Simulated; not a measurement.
```json
{"subject": "AgF (model cell, started as CsCl type): from the cell to its phonons", "lattice_ang": [[2.9019, 0.0, 0.0], [0.0, 2.9019, 0.0], [0.0, 0.0, 2.9019]], "atoms": [["Ag", 1.0, 0.0, 0.0], ["F", 0.5, 0.5, 0.5]], "method": "DFT LDA, scalar-relativistic, plane waves, PAW", "program": "unnamed code", "settings_of_one_run": "cutoff 420 eV, 12×12×12 k-mesh, 4×4×4 q-mesh, Methfessel-Paxton occupations, smearing width 0.15 eV", "cost": "2 runs, 7 min in all on 4 threads of Arm Neoverse N1, shared host (the runs of this entry)", "notes": "The structure was built from a prototype and need not be the compound’s stable phase. The program’s warnings: vibrations at or below zero. With no gap, or one that is small against the smearing, the frequencies hang on the k mesh and the smearing, most of all near Kohn anomalies. The starting cell was built on a prototype and not taken from a measurement, so the phase need not exist. These are harmonic frequencies at zero temperature: anharmonic shifts, linewidths and thermal expansion are left out.", "results": {"space_group_within_0p01_a": "Pm-3m", "volume_per_atom": "12.2 Å³", "electronic_character": "no gap on this mesh", "highest_optical_mode_at_the_zone_centre_no_lo_to_term": "169 cm⁻¹", "lowest_optical_zone_centre_mode": "169 cm⁻¹", "lowest_mode_on_the_q_mesh_acoustic_modes_at_gamma_apart": "-13.7 cm⁻¹", "highest_frequency_on_the_path_or_at_a_solved_wavevector": "286 cm⁻¹", "imaginary_modes_on_the_4x4x4_q_mesh": "yes"}}
```

[Logs are printed without paths, hosts, clocks, repeated set-up lines and the standing remarks that a program may print on its own settings, such as how far it seeks lower states.]

[Hosts, paths, dates, database ids (printed as entryN), source tags and the programs' standing remarks are cut or masked in the printed files.]
